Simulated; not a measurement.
Computed results, one entry a study.

**Vibrations at V_B-H3 in BP (F-43m)**

The cell holds 252 atoms: 124 B, 125 P and 3 H. Its edges and angles: a = 15.876 Å, b = 15.876 Å, c = 15.876 Å, α = 60.0°, β = 60.0°, γ = 60.0°. It derives from BP (space group F-43m). Nearest the centre at fractional (0.400, 0.600, 0.400): H252 at 0.88 Å, H250 at 0.88 Å, H251 at 0.88 Å, P135 at 2.00 Å, P134 at 2.14 Å, P86 at 2.14 Å, P126 at 2.14 Å, B144 at 3.19 Å.

- method: plane-wave PAW DFT, LDA; finite-displacement force constants among the atoms nearest to a defect, the others at rest
- program: unnamed code
- settings: cutoff 420 eV, 1×1×1 k-mesh, smearing width 0.01 eV, host energy dense -438.319 eV/atom, host miss at planned k 0.027432 eV/atom, planned k 1x1x1 Gamma-centred, sites displaced 7, PAW set soft 2, cell from the host's, relaxed in a run of its own
- cost: 1 run, 41 min in all on 4 threads of Arm Neoverse V2, shared host (the runs of this entry)
- notes: One k-point samples the zone, so gaps and level spacings can miss the band edges. Limits: harmonic modes at zero temperature, the far atoms held, one cell of 252 atoms sampled at the zone centre, and LDA’s own bond lengths, which move frequencies by a few per cent.
- atoms displaced: 7
- highest modes: 2344, 2081, 2078, 915 (2 modes) cm⁻¹
- highest mode lies on: 3 H atoms, share 0.98

The highest mode among the displaced atoms lies at 2344 cm⁻¹, with a share of 0.98 on 3 H atoms. More than 3 % above the host's highest zone-centre mode (828 cm⁻¹, from a linear-response run of the host's unit cell, which may be at another functional or a lower cutoff, so it is good to some per cent) lie 2344 cm⁻¹ (3 H atoms), 2081 cm⁻¹ (3 H atoms), 2078 cm⁻¹ (2 H atoms), 915 cm⁻¹ (2 modes, 3 H atoms), 869 cm⁻¹ (3 H atoms). A mode above the host's spectrum can't spread into the crystal, and holding atoms can only lower the highest mode, so that one is local unless the host has higher modes off the zone centre.

[Hosts, paths, dates, database ids (printed as entryN), source tags and the programs' standing remarks are cut or masked in the printed files.]
